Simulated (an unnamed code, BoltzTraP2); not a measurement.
# Carriers in KNaF2 (invented, alpha-NaFeO2 type), part 2 of 3

How do electrons and holes move in KNaF2 (invented, alpha-NaFeO2 type)? Find the band edges, their curvature and the transport coefficients against doping.

unnamed code; DFT PBEsol, scalar-relativistic, plane waves, PAW.

So far, gap on the ground-state mesh (eV): step 2 (a first look on a coarse mesh) 5.80; step 3 (rough relaxation) 6.06; step 4 (relaxation) 6.08; step 5 (tight relaxation) 6.08. The relaxed cell has a = 3.498, c = 17.409 Å (conventional setting).

### Step 6. Bands over the whole zone

Transport needs the bands over the whole zone. They are solved at fixed density on 18×18×18 points, with empty bands.

The input, input.yaml:

```yaml
crystal:
  lattice:
    - [1.749234452, 1.0099209817, 5.8029721076]
    - [-1.749234452, 1.0099209817, 5.8029721076]
    - [0.0, -2.0198419634, 5.8029721076]
  atoms:
    - { symbol: Na, position: [1.0, 0.0, 0.0] }
    - { symbol: K, position: [0.5, 0.5, 0.5] }
    - { symbol: F, position: [0.2600061234, 0.2600061234, 0.2600061234] }
    - { symbol: F, position: [0.7399938766, 0.7399938766, 0.7399938766] }
kpoints:
  mp_grid: { grid: [9, 9, 9] }
  band_path:
    path:
      - [[0.0, 0.0, 0.0], [0.5, 0.5, 0.5], [0.81314118, 0.18685882, 0.5]]
      - [[0.5, -0.18685882, 0.18685882], [0.5, 0.0, 0.0], [0.0, 0.0, 0.0], [0.34342941, -0.34342941, 0.0]]
      - [[0.65657059, 0.0, 0.34342941], [0.5, 0.0, 0.5], [0.0, 0.0, 0.0]]
    npoints: 8
hamiltonian:
  xc: pbesol
scf:
  occupations: { method: gaussian, width: 0.01 }
  n_extra_bands: 10
output:
  eigenvalues: true
  boltztrap: { nscf_kmesh: [18, 18, 18] }
checkpoint:
  read: start.run
  write: ck
  compress: false
  write_wavefunctions: false
  write_every: 100000
```

Command:

```
> dft run input.yaml --threads 2 --pin off --max-ram 5120MiB --backend cpu --events-out ev --progress --plain --runs-dir out
```

Numbers of over 12 decimals in the logs are rounded to 6 here.

What it wrote:

```text
Warning: checkpoint.read: basis.xc_grid differs: saved 2, current 1 (points along each axis for each point of the dense box; where the key is left out runs that use forces, runs that use the stress, dielectric runs by a finite field, finite-displacement phonons, runs of phonons.displacement_patterns under a GGA or a meta-GGA, phonons by method: dfpt, dielectric runs by the response, runs on support functions, runs on [...]
[...]
Crystal: 4 atoms, lattice volume = 61.509 Å³
Basis set: ecut = 420 eV, 1213 PW (Γ), FFT grids on a1−a3, a2−a3, a3
Bands: 26, of which v1, the nominal top of the filled ones, is band 16 counted from 1 (15 counted from 0)
Symmetry: 12 space group operations
[...]
k-points: 85 of 729
[...]
SCF iter   3: F=-4597.898239 eV  HF=-4597.898239 eV  |F-HF|=3.18e-10  |Δ(HF+E_count)|=  7.98e-10  Δρ=6.09e-7  dr2=8.71e-11  ethr=1.43e-12  ⟨swp⟩=1.0  Hψ=5812  notcnv=0
SCF 1 converged in 3 iterations: F = -4597.898239 eV  dr2 = 8.71e-11
[...]
NSCF: frozen V_eff on 59 k-points
[...]
SCF converged after 3 iterations
Free energy (F): -4597.898239 eV
[...]
Internal energy: -4597.898239 eV  (E = F + TS)
E sigma→0 (E₀):  -4597.898239 eV
Fermi energy:    4.475912 eV
[...]
--- Band table (eV; the first three rows and the last of 85) ---
  k-point 0: bands = [... 12 lower, 1.0712, 1.3824, 1.3824, 1.4337, 7.5181, 10.6888, 11.8968, 12.8509, ... 6 higher]
  k-point 1: bands = [... 12 lower, 1.0629, 1.2298, 1.3647, 1.3944, 7.8892, 10.8337, 11.6915, 12.9220, ... 6 higher]
  k-point 2: bands = [... 12 lower, 0.9830, 1.0346, 1.3018, 1.3265, 8.8275, 10.8195, 11.7221, 13.0841, ... 6 higher]
  k-point 84: bands = [... 12 lower, 1.1854, 1.2331, 1.2393, 1.2419, 9.2342, 9.4863, 11.4091, 12.4514, ... 6 higher]
```

The job ended after 15 s (2 threads of Arm Neoverse V2, shared host; peak memory 0.61 GiB).

Numbers from this step:

```yaml
free_energy: -4597.8982 eV
energy_per_atom: -1149.4746 eV
```

The electronic bands at the labelled points (eV, zero at the Fermi level of the run; v1 is the highest filled band, c1 the lowest empty one):

| point | v4 | v3 | v2 | v1 | c1 | c2 | c3 |
| --- | --- | --- | --- | --- | --- | --- | --- |
| Γ | -3.40 | -3.09 | -3.09 | -3.04 | 3.04 | 6.21 | 7.42 |
| halfway | -3.36 | -3.24 | -3.14 | -3.14 | 3.51 | 5.83 | 7.02 |
| T | -3.26 | -3.26 | -3.25 | -3.25 | 4.52 | 4.81 | 6.77 |
| halfway | -3.43 | -3.36 | -3.20 | -3.16 | 5.74 | 5.89 | 7.02 |
| H2 | -3.71 | -3.61 | -3.27 | -3.23 | 6.64 | 7.03 | 8.09 |
| jump to H0 | -3.71 | -3.61 | -3.27 | -3.23 | 6.64 | 7.03 | 8.09 |
| halfway | -3.53 | -3.49 | -3.38 | -3.22 | 6.13 | 7.40 | 7.46 |
| L | -3.61 | -3.52 | -3.20 | -3.18 | 5.55 | 7.10 | 7.81 |
| halfway | -3.51 | -3.45 | -3.20 | -3.16 | 4.64 | 6.24 | 7.39 |
| Γ | -3.40 | -3.09 | -3.09 | -3.04 | 3.04 | 6.21 | 7.42 |
| halfway | -3.53 | -3.44 | -3.31 | -3.23 | 5.14 | 6.53 | 7.08 |
| S0 | -3.70 | -3.56 | -3.32 | -3.21 | 6.69 | 7.00 | 7.98 |
| jump to S2 | -3.70 | -3.56 | -3.32 | -3.21 | 6.69 | 7.00 | 7.98 |
| halfway | -3.60 | -3.53 | -3.32 | -3.19 | 5.85 | 7.58 | 7.95 |
| F | -3.44 | -3.39 | -3.33 | -3.25 | 5.44 | 7.67 | 7.83 |
| halfway | -3.45 | -3.40 | -3.23 | -3.21 | 4.77 | 6.46 | 6.98 |
| Γ | -3.40 | -3.09 | -3.09 | -3.04 | 3.04 | 6.21 | 7.42 |

The electronic bands as a text plot (rows in eV, shown from -4.3 to 6.8 only; labels by their first letter):

```
    6.5 |          ++ ++ +    ++   ++    ++++++++++      ++++++
    6.1 |++       ++++    ++    +++  ++++    ++    ++          ++
    5.6 |  +      +         +++++                    +++++
    5.2 |   ++  ++               +          +             +
    4.7 |     +++                 +                        ++
    4.2 |   ++                     +       +                 +
    3.8 |                                ++                   +
    3.3 | ++                        +++ +                      +
    2.8 |+                             +                        +
    2.4 |
    1.9 |
    1.5 |
    1.0 |
    0.5 |
    0.1 |
   -0.4 |
   -0.8 |
   -1.3 |
   -1.8 |
   -2.2 |
   -2.7 |
   -3.1 |********************************************************
   -3.6 |** *****************************************************
   -4.1 |********************************************************
         Γ   T        H|H    L         Γ         S|S   F        Γ
```

On this path the gap is direct, 6.08 eV, with the valence top at Γ and the conduction bottom at Γ.

### Step 7. Search between mesh points

An extremum need not lie on a mesh point. Small steps around each candidate give slope and curvature, and a Newton step moves towards the true extremum.

input.yaml, the sections that differ from step 6:

```yaml
kpoints:
  mp_grid: { grid: [9, 9, 9] }
output:
  eigenvalues: true
  eigenstates:
    kpoints:
      - [0.222222222, 0.333333333, -0.388888889]
      - [0.238500792, 0.317054764, -0.388888889]
      - [0.231620659, 0.34273177, -0.407685762]
      - [0.276225323, 0.387336435, -0.334885788]
      - [0.240378607, 0.328468345, -0.402180285]
      - [0.227087211, 0.315176948, -0.375597492]
      - [0.271918868, 0.360008605, -0.35070293]
      - [0.19554695, 0.283636687, -0.427074848]
      - [0.26705388, 0.378164991, -0.363994326]
      - [0.190681961, 0.301793072, -0.440366244]
      - [0.205943653, 0.349611903, -0.388888889]
      - [0.212823786, 0.323934897, -0.370092016]
      - [0.168219121, 0.279330232, -0.44289199]
      - [0.204065837, 0.338198322, -0.375597492]
      - [0.217357233, 0.351489718, -0.402180285]
      - [0.172525576, 0.306658061, -0.427074848]
      - [0.248897494, 0.383029979, -0.35070293]
      - [0.177390565, 0.288501676, -0.413783452]
      - [0.253762483, 0.364873594, -0.337411533]
# crystal, hamiltonian, scf, checkpoint: as in step 6
```

What it wrote:

```text
[...]
Crystal: 4 atoms, lattice volume = 61.509 Å³
Basis set: ecut = 420 eV, 1213 PW (Γ), FFT grids on a1−a3, a2−a3, a3
Bands: 26, of which v1, the nominal top of the filled ones, is band 16 counted from 1 (15 counted from 0)
Symmetry: 12 space group operations
[...]
k-points: 85 of 729
[...]
SCF iter   3: F=-4597.898239 eV  HF=-4597.898239 eV  |F-HF|=3.18e-10  |Δ(HF+E_count)|=  7.98e-10  Δρ=6.09e-7  dr2=8.71e-11  ethr=1.43e-12  ⟨swp⟩=1.0  Hψ=5812  notcnv=0
SCF 1 converged in 3 iterations: F = -4597.898239 eV  dr2 = 8.71e-11
[...]
SCF converged after 3 iterations
Free energy (F): -4597.898239 eV
[...]
Internal energy: -4597.898239 eV  (E = F + TS)
E sigma→0 (E₀):  -4597.898239 eV
Fermi energy:    4.475912 eV
[...]
--- Band table (eV; the first three rows and the last of 85) ---
  k-point 0: bands = [... 12 lower, 1.0712, 1.3824, 1.3824, 1.4337, 7.5181, 10.6888, 11.8968, 12.8509, ... 6 higher]
  k-point 1: bands = [... 12 lower, 1.0629, 1.2298, 1.3647, 1.3944, 7.8892, 10.8337, 11.6915, 12.9220, ... 6 higher]
  k-point 2: bands = [... 12 lower, 0.9830, 1.0346, 1.3018, 1.3265, 8.8275, 10.8195, 11.7221, 13.0841, ... 6 higher]
  k-point 84: bands = [... 12 lower, 1.1854, 1.2331, 1.2393, 1.2419, 9.2342, 9.4863, 11.4091, 12.4514, ... 6 higher]
```

It took 2.9 s on 2 threads; peak memory 0.37 GiB.

### Step 8. Locating the extrema

input.yaml, the sections that differ from step 7:

```yaml
output:
  eigenvalues: true
  eigenstates:
    kpoints:
      - [0.243742054, 0.358953782, -0.38800608]
      - [0.249168244, 0.353527592, -0.38800608]
      - [0.246874867, 0.362086594, -0.394271705]
      - [0.261743088, 0.376954815, -0.370005046]
      - [0.249794183, 0.357332119, -0.392436546]
      - [0.245363717, 0.352901653, -0.383575615]
      - [0.260307603, 0.367845539, -0.375277427]
      - [0.234850297, 0.342388233, -0.400734733]
      - [0.25868594, 0.373897667, -0.379707893]
      - [0.233228634, 0.348440361, -0.405165199]
      - [0.238315865, 0.364379971, -0.38800608]
      - [0.240609242, 0.355820969, -0.381740456]
      - [0.225741021, 0.340952748, -0.406007114]
      - [0.237689926, 0.360575445, -0.383575615]
      - [0.242120392, 0.36500591, -0.392436546]
      - [0.227176506, 0.350062024, -0.400734733]
      - [0.252633812, 0.37551933, -0.375277427]
      - [0.228798169, 0.344009896, -0.396304268]
      - [0.254255475, 0.369467202, -0.370846962]
# crystal, kpoints, hamiltonian, scf, checkpoint: as in step 7
```

What it wrote:

```text
[...]
Crystal: 4 atoms, lattice volume = 61.509 Å³
Basis set: ecut = 420 eV, 1213 PW (Γ), FFT grids on a1−a3, a2−a3, a3
Bands: 26, of which v1, the nominal top of the filled ones, is band 16 counted from 1 (15 counted from 0)
Symmetry: 12 space group operations
[...]
k-points: 85 of 729
[...]
--- Band table (eV; the first three rows and the last of 85) ---
  k-point 0: bands = [... 12 lower, 1.0712, 1.3824, 1.3824, 1.4337, 7.5181, 10.6888, 11.8968, 12.8509, ... 6 higher]
  k-point 1: bands = [... 12 lower, 1.0629, 1.2298, 1.3647, 1.3944, 7.8892, 10.8337, 11.6915, 12.9220, ... 6 higher]
  k-point 2: bands = [... 12 lower, 0.9830, 1.0346, 1.3018, 1.3265, 8.8275, 10.8195, 11.7221, 13.0841, ... 6 higher]
  k-point 84: bands = [... 12 lower, 1.1854, 1.2331, 1.2393, 1.2419, 9.2342, 9.4863, 11.4091, 12.4514, ... 6 higher]
[key lines of the parts left out:]
SCF converged after 3 iterations
Free energy (F): -4597.898239 eV
Fermi energy:    4.475912 eV
```

It took 2.9 s on 2 threads; peak memory 0.37 GiB; 5.5 s of CPU time.

### Step 9. Effective masses

Central differences along 13 directions give the curvature at each extremum. Two step lengths are used, which the caption names.

input.yaml, the sections that differ from step 8:

```yaml
output:
  eigenvalues: true
  eigenstates:
    kpoints:
      - [0.0, 0.0, 0.0]
      - [0.002227194, -0.002227194, 0.0]
      - [0.001285871, 0.001285871, -0.002571743]
      - [0.007388574, 0.007388574, 0.007388574]
      - [0.002484113, -0.000665616, -0.001818497]
      - [0.000665616, -0.002484113, 0.001818497]
      - [0.006799375, 0.003649646, 0.00522451]
      - [-0.003649646, -0.006799375, -0.00522451]
      [... 151 more points cut here ...]
# crystal, kpoints, hamiltonian, scf, checkpoint: as in step 8
```

What it wrote:

```text
[...]
Crystal: 4 atoms, lattice volume = 61.509 Å³
Basis set: ecut = 420 eV, 1213 PW (Γ), FFT grids on a1−a3, a2−a3, a3
Bands: 26, of which v1, the nominal top of the filled ones, is band 16 counted from 1 (15 counted from 0)
Symmetry: 12 space group operations
[...]
k-points: 85 of 729
[...]
SCF iter   3: F=-4597.898239 eV  HF=-4597.898239 eV  |F-HF|=3.18e-10  |Δ(HF+E_count)|=  7.98e-10  Δρ=6.09e-7  dr2=8.71e-11  ethr=1.43e-12  ⟨swp⟩=1.0  Hψ=5812  notcnv=0
SCF 1 converged in 3 iterations: F = -4597.898239 eV  dr2 = 8.71e-11
[...]
SCF converged after 3 iterations
Free energy (F): -4597.898239 eV
[...]
Internal energy: -4597.898239 eV  (E = F + TS)
E sigma→0 (E₀):  -4597.898239 eV
Fermi energy:    4.475912 eV
[...]
--- Band table (eV; the first three rows and the last of 85) ---
  k-point 0: bands = [... 12 lower, 1.0712, 1.3824, 1.3824, 1.4337, 7.5181, 10.6888, 11.8968, 12.8509, ... 6 higher]
  k-point 1: bands = [... 12 lower, 1.0629, 1.2298, 1.3647, 1.3944, 7.8892, 10.8337, 11.6915, 12.9220, ... 6 higher]
  k-point 2: bands = [... 12 lower, 0.9830, 1.0346, 1.3018, 1.3265, 8.8275, 10.8195, 11.7221, 13.0841, ... 6 higher]
  k-point 84: bands = [... 12 lower, 1.1854, 1.2331, 1.2393, 1.2419, 9.2342, 9.4863, 11.4091, 12.4514, ... 6 higher]
```

Elapsed: 5.8 s, on 2 threads; peak memory 0.37 GiB.

This step gave:

```yaml
gap: 6.084 eV
least_direct_gap_at_the_extrema: 6.084 eV
```

Principal masses from central differences at 0.008 and 0.03 1/Å; none where several bands meet, where no mass tensor could be fitted or where the gap at the point is too small for a parabola. Band extrema:

```csv
band,point,k1,k2,k3,valleys in the zone,degeneracy,E - E_VBM (eV),direct gap there (eV),m1 (m_e),m2 (m_e),m3 (m_e),DOS mass of one valley (m_e),conductivity mass (m_e),non-parabolicity (1/eV)
conduction,Γ,0,0,0,1,1,6.084,6.084,0.534,0.534,0.559,0.542,0.542,-
valence,Γ,0,0,0,1,1,0,6.084,1.26,4.84,4.84,3.09,2.49,-
valence,"(0.24,0.36,0.61)",0.2411,0.3552,-0.39,12,1,-0.1002,9.085,2.23,9.19,16.3,6.93,4.84,-
```

Cartesian directions of the cell. Directional masses, by row:

| band | point | branch from the edge | offset from the edge (eV) | m along 100 (m_e) | m along 010 (m_e) | m along 001 (m_e) | m along 110 (m_e) | m along 101 (m_e) | m along 011 (m_e) | m along 111 (m_e) |
| --- | --- | --- | --- | --- | --- | --- | --- | --- | --- | --- |
| conduction | Γ | 1 | 0 | 0.534 | 0.534 | 0.559 | 0.534 | 0.546 | 0.546 | 0.542 |
| valence | Γ | 1 | 0 | 4.75 | 4.75 | 1.25 | 4.75 | 2.02 | 2.01 | 2.52 |
| valence | Γ | 2 | 0.0513 | 9.91 | 9.94 | 5.7 | 9.91 | 7.35 | 6.08 | 9.31 |
| valence | Γ | 3 | 0.0513 | 1.25 | 1.25 | 5.7 | 1.25 | 2 | 2.12 | 1.61 |
| valence | (0.24,0.36,0.61) | 1 | 0 | 5.21 | 9.2 | 3.05 | 7.15 | 2.29 | 4.27 | 2.95 |
| valence | (0.24,0.36,0.61) | 2 | 0.1022 | - | 7.32 | 33.5 | - | 9.02 | 8.11 | 11.3 |

The refined gap is 6.084 eV, within a few meV of the value on the ground-state mesh.

(Part 2 of 3 ends here.)

[Launcher and loader lines and one remark on files are left out of these logs.]

[Logs are printed without paths, hosts, clocks, repeated set-up lines and the standing remarks that a program may print on its own settings, such as how far it seeks lower states.]

[Hosts, paths, dates, database ids (printed as entryN), source tags and the programs' standing remarks are cut or masked in the printed files.]
